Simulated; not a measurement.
# YSb (model cell, started as CsCl type): phonons and vibrational spectra, part 3 of 3

How does YSb (model cell, started as CsCl type) vibrate, and is this structure a minimum?

DFT PBE, scalar-relativistic, plane waves, PAW.

So far. Step 3 (Relaxing to small forces for the phonons): The forces vanish by symmetry and the pressure is 0.010 GPa, within the tolerances set. The cell now holds 27.48 Å³/atom. Step 4 (Modes at Γ): Before it was imposed, the acoustic sum rule was missed by 2.6e-5 eV/Å². Small misses are needed for a sound result but don't prove that mesh and cutoff are converged. The lowest optical mode is real, 96.3 cm⁻¹. The relaxed cell has a = 3.802 Å (conventional setting).

The structure was built from a prototype and need not be the compound's stable phase.

### Step 5. Response at finite wavevector (continued)

The phonon density of states has structure finer than the step of the table below, so its rows give means over 5 cm⁻¹, whole bins alone (the curve runs from -81 to 143 cm⁻¹). Peaks (cm⁻¹: height): -47.0: 0.0273, 73.0: 0.113, 83.0: 0.0760, 129.0: 0.0628.

Tetrahedra on a 16×16×16 mesh, mean over bins of 2 cm-1. Interpolated from a 4×4×4 q mesh. Phonon density of states against wavenumber; means over each step:

```
wavenumber (cm⁻¹)  phonon density of states (1/cm⁻¹/cell)
              -75                                  3.3e-4
              -70                                 0.00257
              -65                                 0.00597
              -60                                 0.00873
              -55                                  0.0121
              -50                                  0.0220
              -45                                  0.0240
              -40                                  0.0187
              -35                                  0.0155
              -30                                  0.0129
              -25                                  0.0105
              -20                                 0.00859
              -15                                 0.00761
              -10                                 0.00719
               -5                                 0.00699
                0                                 0.00686
                5                                 0.00679
               10                                 0.00680
               15                                 0.00690
               20                                 0.00796
               25                                 0.00836
               30                                 0.00873
               35                                 0.00996
               40                                  0.0134
               45                                  0.0187
               50                                  0.0240
               55                                  0.0306
               60                                  0.0402
               65                                  0.0705
               70                                  0.0932
               75                                  0.0885
               80                                  0.0609
               85                                  0.0659
               90                                  0.0482
               95                                  0.0412
              100                                  0.0280
              105                                  0.0269
              110                                  0.0322
              115                                  0.0388
              120                                  0.0478
              125                                  0.0580
              130                                  0.0614
              135                                  0.0563
              140                                  0.0282
```

The partial phonon density of states has structure finer than the step of the table below, so its rows give means over 10 cm⁻¹, whole bins alone (the curve runs from -86.4 to 156 cm⁻¹). Peaks (cm⁻¹: height): Sb -14.8: 0.00776, 73.6: 0.0644, 113.3: 0.0260; Y -43.8: 0.0216, 46.2: 0.0167, 73.6: 0.0358, 131.6: 0.0467.

Phonopy on the run's constants, 15x15x15 mesh, Gaussian sigma 2.0 cm-1. Interpolated from a 4×4×4 q mesh. The partial phonon density of states by wavenumber; means over each step; values in 1/cm⁻¹/cell:

```
wavenumber (cm⁻¹)       Sb        Y
              -80   2.6e-4   5.5e-5
              -70   8.5e-4  0.00244
              -60  0.00183  0.00848
              -50  0.00522   0.0156
              -40  0.00444   0.0137
              -30  0.00295   0.0113
              -20  0.00430  0.00814
              -10  0.00248  0.00379
                0   2.7e-4   3.7e-4
               10  0.00130  0.00230
               20  0.00376  0.00541
               30  0.00171  0.00373
               40  0.00559  0.00893
               50   0.0143   0.0125
               60   0.0321   0.0163
               70   0.0585   0.0271
               80   0.0487   0.0212
               90   0.0356   0.0148
              100   0.0181   0.0126
              110   0.0194   0.0141
              120   0.0184   0.0289
              130   0.0139   0.0445
              140  0.00609   0.0236
              150   4.2e-5   1.5e-4
```

Second derivatives of the energy by pair, one row for each kind of neighbour of each atom listed. Each entry sums the pair over the periodic images of the supercell that the q mesh stands for, and in a polar crystal it holds the long-range dipole part too. Force constants by pair, by row:

```
atom  neighbour  distance (Å)  third of the trace (eV/Å²)  along the pair's line (eV/Å²)
  Y1     itself             0                       2.516                              –
  Y1         Sb         3.292                     -0.2939                        -0.9025
  Y1          Y         3.802                     -0.3671                         -1.383
  Y1          Y         5.377                      0.0397                         0.0192
  Y1         Sb         6.305                       0.029                         0.0252
  Y1          Y         6.585                      0.0998                         0.3114
 Sb2     itself             0                       3.055                              –
 Sb2          Y         3.292                     -0.2939                        -0.9025
 Sb2         Sb         3.802                     -0.0736                        -0.7624
 Sb2         Sb         5.377                      0.0198                         0.0598
 Sb2          Y         6.305                       0.029                         0.0252
 Sb2         Sb         6.585                     -0.1214                        -0.1843
```

Symmetry leaves 10 wavevectors to solve. The lowest mode among them, the acoustic zeros apart, lies at q = (0, -0.5, -0.5) and is imaginary, 80.1i cm⁻¹, so the energy falls along it.

### Step 6. Isotope substitution

An isotope changes the mass and not the force constants, so no new electronic calculation is needed; the shifts show which modes move this element.

The same force constants with the mass of Sb changed from 121.760 to 122.904 u (phonopy, no LO-TO term). Both lists are sorted by frequency; levels can cross, so a row need not hold one and the same mode. Modes under 3 cm⁻¹ are left out. Isotope shifts, by row:

```
          q  rank  natural mass (cm⁻¹)  changed mass (cm⁻¹)
      0 0 0     4                96.28                96.09
      0 0 0     5                96.28                96.09
      0 0 0     6                96.28                96.09
   0 0 0.25     1               -50.06                  -50
   0 0 0.25     2               -50.06                  -50
   0 0 0.25     3                79.77                79.58
   0 0 0.25     4                80.21                79.93
   0 0 0.25     5                80.21                79.93
   0 0 0.25     6                113.5                113.2
   0 0 -0.5     1               -72.88               -72.88
   0 0 -0.5     2               -72.88               -72.88
   0 0 -0.5     3                59.19                58.91
   0 0 -0.5     4                59.19                58.91
   0 0 -0.5     5                113.2                112.7
   0 0 -0.5     6                120.2                120.2
0 0.25 0.25     1               -51.04               -50.97
0 0.25 0.25     2                56.64                56.48
0 0.25 0.25     3                76.34                76.33
0 0.25 0.25     4                79.07                78.81
0 0.25 0.25     5                92.32                 91.9
0 0.25 0.25     6                127.8                127.6
```

A mode of this element alone would shift by -0.47 %. The highest zone-centre frequency without the field goes from 96.3 to 96.1 cm⁻¹ (-0.2 %). The product of the frequency ratios over all optical modes at Γ is 0.994; the product rule, (m/m′)^(3k/2) (M′/M)^(3/2) with k = 1 such atoms and M the mass of the cell, gives 0.994.

### Step 7. Summary of results

```json
{"space group after relaxation (within 0.01 Å)": "Pm-3m", "volume per atom": "27.5 Å³", "electronic character": "no gap on this mesh", "highest optical mode at the zone centre (no LO-TO term)": "96.3 cm⁻¹", "lowest optical zone-centre mode": "96.3 cm⁻¹", "lowest mode on the q mesh (acoustic modes at Γ apart)": "-80.1 cm⁻¹", "highest frequency on the path or at a solved wavevector": "142 cm⁻¹", "imaginary modes on the 4×4×4 q mesh": "yes"}
```

In words: Modes are clearly imaginary (beyond 10i cm⁻¹) at 5 of the 10 irreducible wavevectors, most at q = (0, -0.5, -0.5) (80.1i cm⁻¹), so this structure is not a minimum of the energy. The optical modes at Γ form one degenerate level at 96 cm⁻¹. With no gap, or one that is small against the smearing, the frequencies hang on the k mesh and the smearing, most of all near Kohn anomalies. Spin-orbit coupling is left out, which can matter for the heavy elements here. A phonon run warned that its eigensolver left some bands unconverged in a pass. The starting cell was built on a prototype and not taken from a measurement, so the phase need not exist. These are harmonic frequencies at zero temperature: anharmonic shifts, linewidths and thermal expansion are left out.

Wall times in the study that this comes from, which may hold more runs than are used here (PBE, YSb, cutoff 420 eV), all on 4 threads of Arm Neoverse V1, shared host:

| run | atoms | k-mesh | q-mesh | runs | wall time |
| --- | --- | --- | --- | --- | --- |
| SCF | 2 | 6×6×6 | – | 1 | 0.48 s |
| cell relaxation | 2 | 12×12×12 | – | 2 | 4.1 to 5.3 s each |
| DFPT phonons | 2 | 12×12×12 | – | 1 | 14 s |
| DFPT phonons | 2 | 12×12×12 | 4×4×4 | 1 | 7.2 min |
| SCF | 4 | 12×8×8 | – | 7 | 4.5 to 6.4 s each |
| cell relaxation | 4 | 12×8×8 | – | 1 | 49 s |
| cell relaxation | 4 | 8×8×12 | – | 1 | 16 s |
| DFPT phonons | 4 | 8×8×12 | – | 1 | 84 s |
| SCF | 4 | 12×12×6 | – | 21 | 5.1 to 14 s each |
| cell relaxation | 4 | 12×12×6 | – | 5 | 9.6 s to 9.3 min each |
| DFPT phonons | 4 | 12×12×6 | – | 2 | 2.1 min each |
| cell relaxation | 4 | 6×10×12 | – | 1 | 33 s |
| DFPT phonons | 4 | 6×10×12 | – | 1 | 2.7 min |

[Logs are printed without paths, hosts, clocks, repeated set-up lines and the standing remarks that a program may print on its own settings, such as how far it seeks lower states.]

[Hosts, paths, dates, database ids (printed as entryN), source tags and the programs' standing remarks are cut or masked in the printed files.]
